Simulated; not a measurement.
# NaCl (001) on SrIrO3(001): work function and capacitance

How does NaCl (001) on SrIrO3(001) act as a gate dielectric or work-function layer?

Main program and level: unnamed code; plane-wave DFT, PBE, built-in PAW.

### 1. Set-up

The cell holds 15 atoms: 3 Sr, 9 O and 3 Ir. Its edges and angles: a = 3.988 Å, b = 3.988 Å, c = 27.799 Å, α = 90.0°, β = 90.0°, γ = 90.0°. Vacuum lies along c.

### 2. The bare metal

The metal alone, strained to the film's lattice, gives the work function from which the change is counted. The dipole correction removes the false field that a one-sided slab makes across the periodic vacuum, so each face gets a flat vacuum level of its own.

File input.yaml:

```yaml
crystal:
  lattice:
    - [3.98808225, 0.0, 0.0]
    - [0.0, 3.98808225, 0.0]
    - [0.0, 0.0, 27.7994904841]
  atoms:
    - { symbol: Sr, position: [0.0, 0.0, 0.3237469408] }
    - { symbol: O, position: [0.5, 0.5, 0.3237469408] }
    - { symbol: Ir, position: [0.5, 0.5, 0.3942481645] }
    - { symbol: O, position: [0.0, 0.5, 0.3942481645] }
    - { symbol: O, position: [0.5, 0.0, 0.3942481645] }
    - { symbol: Sr, position: [0.0, 0.0, 0.4647493882] }
    - { symbol: O, position: [0.5, 0.5, 0.4647493882] }
    - { symbol: Ir, position: [0.5, 0.5, 0.5352506118] }
    - { symbol: O, position: [0.0, 0.5, 0.5352506118] }
    - { symbol: O, position: [0.5, 0.0, 0.5352506118] }
    - { symbol: Sr, position: [0.0, 0.0, 0.6057518355] }
    - { symbol: O, position: [0.5, 0.5, 0.6057518355] }
    - { symbol: Ir, position: [0.5, 0.5, 0.6762530592] }
    - { symbol: O, position: [0.0, 0.5, 0.6762530592] }
    - { symbol: O, position: [0.5, 0.0, 0.6762530592] }
kpoints:
  mp_grid: { grid: [8, 8, 1] }
hamiltonian:
  xc: pbe
scf:
  occupations: { method: fermi_dirac, width: 0.1 }
  convergence: { dr2_threshold: 1.0e-09 }
efield:
  axis: 3
  dipole_correction: true
  ramp_position: 0.97
  ramp_width: 0.06
relax:
  f_tol: 0.01
  max_steps: 90
  constraints: [{ sites: [0, 1, 2, 3, 4] }]
output:
  write_potential: true
  write_density: true
  volumetric_format: npy
```

Run with:

```console
dft run input.yaml --threads 4 --pin off --max-ram 12288MiB --backend cpu --events-out ev --progress --plain --runs-dir out
```

Numbers of over 12 decimals in the logs are rounded to 6 here.

Log:

```text
Engine: dft, aarch64-unknown-linux-gnu
Pseudopotentials: kind: paw
Pseudopotential: Sr, paw, valence charge 10, recommended cutoff 420 eV (normal), Sr.paw
Pseudopotential: O, paw, valence charge 6, recommended cutoff 420 eV (normal), O.paw
Pseudopotential: Ir, paw, valence charge 17, recommended cutoff 420 eV (normal), Ir.paw
Functional definition: PBE
  parameter kappa = 0.804
  parameter beta = 0.066725
  exchange = pbe_x(kappa = kappa, mu = beta*pi^2/3)
  correlation = pbe_c(beta = beta)
Crystal: 15 atoms, lattice volume = 442.145 Å³
Basis set: ecut = 420 eV, 8637 PW (Γ), exchange–correlation on 54×54×384 points (8 copies of the dense FFT grid, shifted against one another)
Bands: 83, of which v1, the nominal top of the filled ones, is band 68 counted from 1 (67 counted from 0)
Symmetry: 8 space group operations
Space group: P4mm (ITA 99), of the structure as read, at distance tolerance 7.6e-5 Å
k-points: 15 of 64
Non-local potential: Sr, projectors of the file, l = 0: 3, l = 1: 2, l = 2: 2
Non-local potential: O, projectors of the file, l = 0: 2, l = 1: 2, l = 2: 1
Non-local potential: Ir, projectors of the file, l = 0: 3, l = 1: 2, l = 2: 2, l = 3: 1
PAW form: soft (Blöchl's): semilocal exchange-correlation on the pseudo side does not see the compensation charge
PAW one-centre angular grid: Sr, 110 points (default); XC on 64 Gauss nodes
PAW one-centre angular grid: O, 110 points (default); XC on 64 Gauss nodes
PAW one-centre angular grid: Ir, 590 points (default); XC on 64 Gauss nodes
Initial density: superposition of atomic densities (neutral atoms: chi_scale 0, normalization atom), corrected by the library's trained network
Initial wavefunctions: pseudopotential atomic-orbital guess
Functional: x = pbe(κ = 0.804, μ = 0.219515), c = pbe(β = 0.066725)
SCF iter   1: F=—  HF=-51543.417116 eV  |F-HF|=—  |Δ(HF+E_count)|=         —  Δρ=1.31e-2  dr2=4.34e0  ethr=1.77e-3  p=-0.275 e·Å  D=-1.13e-1 V/Å  ΔV_dip=3.13 eV  dr2_dipole=2.34e-3  V_vac-E_F(+/−)=5.02/1.89 eV  ⟨swp⟩=10.2  Hψ=6740  notcnv=0  defer=36
efield: sawtooth ramp at fractional position 0.9700 (set: `efield.ramp_position`, or a place that a band, a saddle search or an elastic batch's reference lends), width 0.0600; the density the first Hamiltonian is built on has a dipole p = -0.275 e·Å; the dipole correction subtracts the counter field D = -1.13e-1 V/Å, which shifts the + side's vacuum level by +3.13 eV against the − side's; the planar-averaged density in the ramp window peaks in size at 1.5e-5 e/Å³
preconditioner: auto → LDOS  [metal: Δε(μ)=0.056 eV  Ē_g=12.006 eV  σ=0.100 eV  W_gap=0.14  n_scr=82 (ndim 8)  ℏωp=18.1 eV  f_vac=0.540  D(μ)=13.00/eV (n_scr^D=100)  β→1.0]
SCF iter   2: F=—  HF=-51543.332689 eV  |F-HF|=—  |Δ(HF+E_count)|=   8.44e-2  Δρ=4.34e-3  dr2=6.88e-2  ethr=1.77e-3  p=-0.325 e·Å  D=-1.33e-1 V/Å  ΔV_dip=3.70 eV  dr2_dipole=1.70e-3  V_vac-E_F(+/−)=5.18/1.48 eV  ⟨swp⟩=2.2  Hψ=1539  notcnv=0  defer=61
SCF iter   3: F=—  HF=-51543.333943 eV  |F-HF|=—  |Δ(HF+E_count)|=   1.25e-3  Δρ=3.47e-3  dr2=1.20e-1  ethr=5.10e-5  p=-0.313 e·Å  D=-1.28e-1 V/Å  ΔV_dip=3.56 eV  dr2_dipole=8.05e-3  V_vac-E_F(+/−)=5.12/1.56 eV  ⟨swp⟩=2.0  Hψ=2305  notcnv=0  defer=66
SCF iter   4: F=—  HF=-51543.327410 eV  |F-HF|=—  |Δ(HF+E_count)|=   6.53e-3  Δρ=9.44e-4  dr2=5.80e-3  ethr=5.10e-5  p=-0.317 e·Å  D=-1.30e-1 V/Å  ΔV_dip=3.61 eV  dr2_dipole=2.22e-4  V_vac-E_F(+/−)=5.15/1.55 eV  ⟨swp⟩=2.0  Hψ=1342  notcnv=0  defer=66
SCF iter   5: F=—  HF=-51543.326925 eV  |F-HF|=—  |Δ(HF+E_count)|=   4.85e-4  Δρ=5.02e-4  dr2=1.57e-3  ethr=4.30e-6  p=-0.316 e·Å  D=-1.29e-1 V/Å  ΔV_dip=3.59 eV  dr2_dipole=3.22e-5  V_vac-E_F(+/−)=5.14/1.54 eV  ⟨swp⟩=2.0  Hψ=2072  notcnv=0  defer=65
SCF iter   6: F=—  HF=-51543.326749 eV  |F-HF|=—  |Δ(HF+E_count)|=   1.76e-4  Δρ=1.88e-4  dr2=2.21e-4  ethr=1.16e-6  p=-0.316 e·Å  D=-1.29e-1 V/Å  ΔV_dip=3.59 eV  dr2_dipole=3.64e-6  V_vac-E_F(+/−)=5.14/1.55 eV  ⟨swp⟩=2.0  Hψ=1621  notcnv=0  defer=65
SCF iter   7: F=—  HF=-51543.326784 eV  |F-HF|=—  |Δ(HF+E_count)|=   3.58e-5  Δρ=8.57e-5  dr2=4.62e-5  ethr=1.64e-7  p=-0.315 e·Å  D=-1.29e-1 V/Å  ΔV_dip=3.59 eV  dr2_dipole=6.81e-8  V_vac-E_F(+/−)=5.14/1.55 eV  ⟨swp⟩=2.1  Hψ=1754  notcnv=0  defer=65
SCF iter   8: F=—  HF=-51543.328377 eV  |F-HF|=—  |Δ(HF+E_count)|=   1.59e-3  Δρ=5.39e-5  dr2=1.73e-5  ethr=3.42e-8  p=-0.315 e·Å  D=-1.29e-1 V/Å  ΔV_dip=3.59 eV  dr2_dipole=1.12e-6  V_vac-E_F(+/−)=5.14/1.55 eV  ⟨swp⟩=2.0  Hψ=1974  notcnv=0  defer=65
SCF iter   9: F=—  HF=-51543.328387 eV  |F-HF|=—  |Δ(HF+E_count)|=   1.00e-5  Δρ=2.55e-5  dr2=6.36e-6  ethr=1.28e-8  p=-0.315 e·Å  D=-1.29e-1 V/Å  ΔV_dip=3.59 eV  dr2_dipole=5.38e-7  V_vac-E_F(+/−)=5.14/1.55 eV  ⟨swp⟩=2.2  Hψ=1774  notcnv=0  defer=65
SCF iter  10: F=—  HF=-51543.329186 eV  |F-HF|=—  |Δ(HF+E_count)|=   7.99e-4  Δρ=1.08e-5  dr2=6.76e-7  ethr=4.71e-9  p=-0.315 e·Å  D=-1.29e-1 V/Å  ΔV_dip=3.59 eV  dr2_dipole=3.38e-8  V_vac-E_F(+/−)=5.14/1.55 eV  ⟨swp⟩=2.0  Hψ=1421  notcnv=0  defer=59
SCF iter  11: F=—  HF=-51543.329186 eV  |F-HF|=—  |Δ(HF+E_count)|=   8.00e-8  Δρ=3.57e-6  dr2=7.27e-8  ethr=5.01e-10  p=-0.315 e·Å  D=-1.29e-1 V/Å  ΔV_dip=3.59 eV  dr2_dipole=8.58e-11  V_vac-E_F(+/−)=5.14/1.55 eV  ⟨swp⟩=2.0  Hψ=1827  notcnv=0  defer=59
SCF iter  12: F=—  HF=-51543.329186 eV  |F-HF|=—  |Δ(HF+E_count)|=   5.52e-8  Δρ=1.52e-6  dr2=2.04e-8  ethr=5.39e-11  p=-0.315 e·Å  D=-1.29e-1 V/Å  ΔV_dip=3.59 eV  dr2_dipole=1.92e-9  V_vac-E_F(+/−)=5.14/1.55 eV  ⟨swp⟩=2.1  Hψ=1850  notcnv=0  defer=59
SCF iter  13: F=—  HF=-51543.329186 eV  |F-HF|=—  |Δ(HF+E_count)|=   9.42e-9  Δρ=9.40e-7  dr2=5.95e-9  ethr=1.51e-11  p=-0.315 e·Å  D=-1.29e-1 V/Å  ΔV_dip=3.59 eV  dr2_dipole=3.30e-10  V_vac-E_F(+/−)=5.14/1.55 eV  ⟨swp⟩=2.0  Hψ=1563  notcnv=0  defer=59
SCF iter  14: F=-51543.329186 eV  HF=-51543.329186 eV  |F-HF|=1.31e-10  |Δ(HF+E_count)|=  1.24e-10  Δρ=3.19e-7  dr2=9.53e-10  ethr=1.00e-12  p=-0.315 e·Å  D=-1.29e-1 V/Å  ΔV_dip=3.59 eV  dr2_dipole=9.97e-13  V_vac-E_F(+/−)=5.14/1.55 eV  ⟨swp⟩=7.4  Hψ=8496  notcnv=0
SCF 1 converged in 14 iterations: F = -51543.329186 eV  dr2 = 9.53e-10
  greatest PAW one-centre occupation: 1.000 electrons in one spin orbital (limit 2), on the Ir atom at site 2 (counted from 0), in its partial waves of l = 0
relax step   1: F+E_penalty+E_count = -51543.32918619 eV  Δ(F+E_penalty+E_count) = +0.000e0 eV  max|allowed force component| = 1.180e0 eV/Å  Δτ_max = 0.0000 Å  (14 SCF iters, accepted)
Initial density: handed on by an earlier stage of this run
Initial wavefunctions: those handed on with the density
[...]
efield: sawtooth ramp at fractional position 0.9700 (set: `efield.ramp_position`, or a place that a band, a saddle search or an elastic batch's reference lends), width 0.0600; the density the first Hamiltonian is built on has a dipole p = -0.387 e·Å; the dipole correction subtracts the counter field D = -1.59e-1 V/Å, which shifts the + side's vacuum level by +4.41 eV against the − side's; the planar-averaged density in the ramp window peaks in size at 6.0e-6 e/Å³
preconditioner: auto → LDOS  [metal: Δε(μ)=0.011 eV  Ē_g=11.602 eV  σ=0.100 eV  W_gap=0.03  n_scr=82 (ndim 8)  ℏωp=18.1 eV  f_vac=0.508  D(μ)=13.21/eV (n_scr^D=100)  β→1.0]
SCF iter   2: F=—  HF=-51544.111605 eV  |F-HF|=—  |Δ(HF+E_count)|=   3.88e-4  Δρ=2.84e-4  dr2=4.39e-4  ethr=8.26e-6  p=-0.388 e·Å  D=-1.59e-1 V/Å  ΔV_dip=4.42 eV  dr2_dipole=3.81e-6  V_vac-E_F(+/−)=5.88/1.46 eV  ⟨swp⟩=1.9  Hψ=1507  notcnv=0  defer=52
SCF iter   3: F=—  HF=-51544.111747 eV  |F-HF|=—  |Δ(HF+E_count)|=   1.42e-4  Δρ=1.53e-4  dr2=2.18e-4  ethr=3.25e-7  p=-0.386 e·Å  D=-1.58e-1 V/Å  ΔV_dip=4.39 eV  dr2_dipole=2.81e-5  V_vac-E_F(+/−)=5.86/1.47 eV  ⟨swp⟩=3.0  Hψ=2258  notcnv=0  defer=52
SCF iter   4: F=—  HF=-51544.111705 eV  |F-HF|=—  |Δ(HF+E_count)|=   4.20e-5  Δρ=6.54e-5  dr2=3.75e-5  ethr=1.61e-7  p=-0.387 e·Å  D=-1.59e-1 V/Å  ΔV_dip=4.41 eV  dr2_dipole=1.85e-8  V_vac-E_F(+/−)=5.87/1.46 eV  ⟨swp⟩=2.1  Hψ=2104  notcnv=0  defer=52
SCF iter   5: F=—  HF=-51544.113355 eV  |F-HF|=—  |Δ(HF+E_count)|=   1.65e-3  Δρ=3.67e-5  dr2=9.17e-6  ethr=2.78e-8  p=-0.387 e·Å  D=-1.59e-1 V/Å  ΔV_dip=4.41 eV  dr2_dipole=3.91e-9  V_vac-E_F(+/−)=5.87/1.46 eV  ⟨swp⟩=2.1  Hψ=2007  notcnv=0  defer=52
SCF iter   6: F=—  HF=-51544.114141 eV  |F-HF|=—  |Δ(HF+E_count)|=   7.87e-4  Δρ=1.84e-5  dr2=1.99e-6  ethr=6.79e-9  p=-0.388 e·Å  D=-1.59e-1 V/Å  ΔV_dip=4.41 eV  dr2_dipole=8.14e-8  V_vac-E_F(+/−)=5.87/1.46 eV  ⟨swp⟩=2.1  Hψ=1644  notcnv=0  defer=52
SCF iter   7: F=—  HF=-51544.114142 eV  |F-HF|=—  |Δ(HF+E_count)|=   3.43e-7  Δρ=8.88e-6  dr2=4.32e-7  ethr=1.47e-9  p=-0.388 e·Å  D=-1.59e-1 V/Å  ΔV_dip=4.41 eV  dr2_dipole=1.57e-10  V_vac-E_F(+/−)=5.87/1.46 eV  ⟨swp⟩=2.1  Hψ=1643  notcnv=0  defer=52
SCF iter   8: F=—  HF=-51544.114142 eV  |F-HF|=—  |Δ(HF+E_count)|=   5.87e-8  Δρ=4.59e-6  dr2=1.04e-7  ethr=3.20e-10  p=-0.388 e·Å  D=-1.59e-1 V/Å  ΔV_dip=4.41 eV  dr2_dipole=8.07e-11  V_vac-E_F(+/−)=5.87/1.46 eV  ⟨swp⟩=2.1  Hψ=1778  notcnv=0  defer=52
SCF iter   9: F=—  HF=-51544.114142 eV  |F-HF|=—  |Δ(HF+E_count)|=   1.24e-8  Δρ=1.75e-6  dr2=2.30e-8  ethr=7.67e-11  p=-0.388 e·Å  D=-1.59e-1 V/Å  ΔV_dip=4.41 eV  dr2_dipole=1.39e-9  V_vac-E_F(+/−)=5.87/1.46 eV  ⟨swp⟩=2.0  Hψ=2030  notcnv=0  defer=52
SCF iter  10: F=—  HF=-51544.114142 eV  |F-HF|=—  |Δ(HF+E_count)|=   1.53e-8  Δρ=5.70e-7  dr2=4.61e-9  ethr=1.71e-11  p=-0.388 e·Å  D=-1.59e-1 V/Å  ΔV_dip=4.41 eV  dr2_dipole=1.16e-9  V_vac-E_F(+/−)=5.87/1.46 eV  ⟨swp⟩=2.1  Hψ=1670  notcnv=0  defer=52
SCF iter  11: F=-51544.114142 eV  HF=-51544.114142 eV  |F-HF|=4.07e-10  |Δ(HF+E_count)|=  2.91e-10  Δρ=2.19e-7  dr2=4.86e-10  ethr=1.00e-12  p=-0.388 e·Å  D=-1.59e-1 V/Å  ΔV_dip=4.41 eV  dr2_dipole=6.56e-11  V_vac-E_F(+/−)=5.87/1.46 eV  ⟨swp⟩=8.9  Hψ=7946  notcnv=0
SCF 11 converged in 11 iterations: F = -51544.114142 eV  dr2 = 4.86e-10
relax step  11: F+E_penalty+E_count = -51544.11414166 eV  Δ(F+E_penalty+E_count) = -2.295e-4 eV  max|allowed force component| = 5.196e-3 eV/Å  Δτ_max = 0.0074 Å  (11 SCF iters, accepted)
NSCF: frozen V_eff on 15 k-points
the band table was solved once a step of the walk had ended and its energy, with any forces and stress, was formed, with the checks that follow a solve (6918 applications of the Hamiltonian). They found nothing against the state; the energy, forces and stress were not computed again (output.eigenvalues in the input reference)
WARN: The output density's exchange-correlation potential varies sharply where the density is thin. Do not read a vacuum level from v_tot or v_xc, or from such a field of the output density. On a cell that repeats whose density bears no net charge and no dipole along the vacuum's axis use v_es (v_loc + v_h of the components); under efield.dipole_correction with no amplitude use v_es + v_field, which holds any externa [...]
SCF converged after 11 iterations
Free energy (F): -51544.114142 eV
Harris-Foulkes:  -51544.114142 eV  (|F-HF|=4.07e-10)
Internal energy: -51543.685878 eV  (E = F + TS)
E sigma→0 (E₀):  -51543.900010 eV
Entropy (-TS):   -0.428264 eV (-28.551 meV/atom)
Fermi energy:    3.448739 eV
Dipole field:    D = -0.158597 V/Å  (p = -0.387525 e·Å, saw-weighted, corrected)
Work function:   Φ+ = 5.8707 eV   Φ− = 1.4616 eV
Levels:          The Fermi level and band energies are counted from a zero that moves with the ramp; work functions are not
--- Per-component energies (eV) ---
  E_band       = -2104.460246
  E_kinetic    = 4152.685807
  E_local      = -152113.846186  (includes V_loc(G=0)·N_el)
  E_nonlocal   = 1256.829207
  E_hartree    = 73969.257950
  E_xc         = -1976.650551
  E_vxc        = -2218.500394  (∫ρ·V_xc dr)
  E_paw        = -37172.503019  (= ΣΔE_a)
  E_vpaw       = -1132.789362  (= ΣTr[D̂ρ^β])
  E_aug_tail   = 0.022064  (compensation charges beyond the density's cutoff)
  E_efield     = 0.030730  (sawtooth field / dipole correction)
  E_vefield    = 12.619665  (∫n·V_field dr)
  E_ewald      = 60340.488120
  E_smearing   = -0.428264  (= −TS)
  E_closure    = -0.000000  (closes the sum)
  Σ components = -51544.114142   (vs F -51544.114142, Δ=0.00e0)
--- Forces (eV/Å), atoms counted from 1 ---
  atom   1  Sr     0.00000000     0.00000000     1.63613013
  atom   2  O      0.00000000     0.00000000    -1.90831274
  atom   3  Ir    -0.00000000     0.00000000     1.15063056
  atom   4  O      0.00000000     0.00000000    -0.43913390
  atom   5  O     -0.00000000     0.00000000    -0.43913390
  atom   6  Sr     0.00000000     0.00000000    -0.00402961
  atom   7  O     -0.00000000     0.00000000     0.00150277
  atom   8  Ir     0.00000000     0.00000000     0.00229755
  atom   9  O      0.00000000     0.00000000    -0.00091142
  atom  10  O      0.00000000     0.00000000    -0.00091142
  atom  11  Sr    -0.00000000     0.00000000     0.00118740
  atom  12  O     -0.00000000     0.00000000    -0.00187337
  atom  13  Ir    -0.00000000     0.00000000     0.00519618
  atom  14  O     -0.00000000     0.00000000    -0.00130280
  atom  15  O     -0.00000000     0.00000000    -0.00130280
  max |Σ_I F_I| component: 3.26e-5 eV/Å
--- Band table (eV; the first three rows and the last of 15) ---
  k-point 0: bands = [... 64 lower, 1.6085, 2.3479, 2.5224, 2.5224, 3.1411, 3.3065, 3.3065, 3.4006, ... 11 higher]
  k-point 1: bands = [... 64 lower, 1.9300, 2.3810, 2.4391, 2.4994, 3.1963, 3.2836, 3.6500, 3.7851, ... 11 higher]
  k-point 2: bands = [... 64 lower, 2.4868, 2.6005, 2.6655, 2.8301, 3.1745, 3.2335, 3.9662, 4.2608, ... 11 higher]
  k-point 14: bands = [... 64 lower, 3.8475, 3.8475, 3.9503, 3.9503, 4.0145, 4.2323, 6.1380, 6.7115, ... 11 higher]
--- Relaxed structure (11 steps of the walk, 11 accepted, 0 SCFs on fresh bases) ---
  F+E_penalty+E_count = -51544.11414166 eV   max|allowed force component| = 5.196e-3 eV/Å
  atoms:
    - { symbol: Sr, position: [0.0, 0.0, 0.3237469408] }
    - { symbol: O, position: [0.5, 0.5, 0.3237469408] }
    - { symbol: Ir, position: [0.5, 0.5, 0.394248] }
    - { symbol: O, position: [0.0, 0.5, 0.394248] }
    - { symbol: O, position: [0.5, 0.0, 0.394248] }
    - { symbol: Sr, position: [0, 0.0, 0.471506] }
    - { symbol: O, position: [0.5, 0.5, 0.466617] }
    - { symbol: Ir, position: [0.5, 0.5, 0.542243] }
    - { symbol: O, position: [0, 0.5, 0.536169] }
    - { symbol: O, position: [0.5, 0.0, 0.536169] }
    - { symbol: Sr, position: [0, 0.0, 0.636244] }
    - { symbol: O, position: [0.5, 0.5, 0.611676] }
    - { symbol: Ir, position: [0.5, 0.5, 0.709762] }
    - { symbol: O, position: [0, 0.5, 0.705820] }
    - { symbol: O, position: [0.5, 0.0, 0.705820] }
```

The job ended after 3.6 min (4 threads of Arm Neoverse V1, shared host; peak memory 1.2 GiB).

This run has no spin polarisation although its electron count is odd.

Relaxation path:

```tsv
step	energy less that of the first step (eV)	largest force component (eV/Å)
1	0.0000	1.1796
2	-0.1450	1.1236
3	-0.3095	1.0397
4	-0.5216	0.8847
5	-0.6790	0.2618
6	-0.7299	0.6828
7	-0.7708	0.1902
8	-0.7776	0.1956
9	-0.7827	0.0770
10	-0.7847	0.0758
11	-0.7850	0.0052
```

Forces are held to the 8 operations that the run works with; a distortion that breaks them can't arise in this run.

The atoms that moved most (Å):

```tsv
atom	dx	dy	dz	length
Ir13	0.000	0.000	0.932	0.932
Sr11	0.000	0.000	0.848	0.848
O15	0.000	0.000	0.822	0.822
O14	0.000	0.000	0.822	0.822
Ir8	0.000	0.000	0.194	0.194
Sr6	0.000	0.000	0.188	0.188
O12	0.000	0.000	0.165	0.165
O7	0.000	0.000	0.052	0.052
```

This step gave:

- energy at zero smearing: -51543.9000 eV
- work function, upper face: 5.871 eV
- work function, lower face: 1.462 eV
- dipole along the normal: -0.3875 e·Å
- step between the vacuum levels: 4.409 eV

Running mean over 3.92 and then 2.82 Å of the planar mean; the ramp of the sawtooth is left out. The electron's electrostatic potential energy less the Fermi level by z:

```tsv
z (Å)	electron's electrostatic potential energy less the Fermi level (eV)
4	1.44
5	1.35
6	0.564
7	-1.21
8	-3.70
9	-6.12
10	-7.50
11	-7.99
12	-7.73
13	-7.74
14	-7.23
15	-6.86
16	-6.20
17	-6.26
18	-6.28
19	-5.42
20	-3.17
21	0.379
22	3.27
23	5.30
24	5.83
```

The relaxation took 11 steps and lowered the energy by 0.78 eV; the largest force on the free atoms ends at 0.0052 eV/Å.

The work function of the upper face is 5.87 eV.

[end of part 1 of 5]

[Logs are printed without paths, hosts, clocks, repeated set-up lines and the standing remarks that a program may print on its own settings, such as how far it seeks lower states.]

[Hosts, paths, dates, database ids (printed as entryN), source tags and the programs' standing remarks are cut or masked in the printed files.]

[Maps of the electrostatic potential energy from the program leave out the sawtooth potential of an applied field or a dipole correction, so their vacuum need not be flat; planar profiles and work functions include it.]
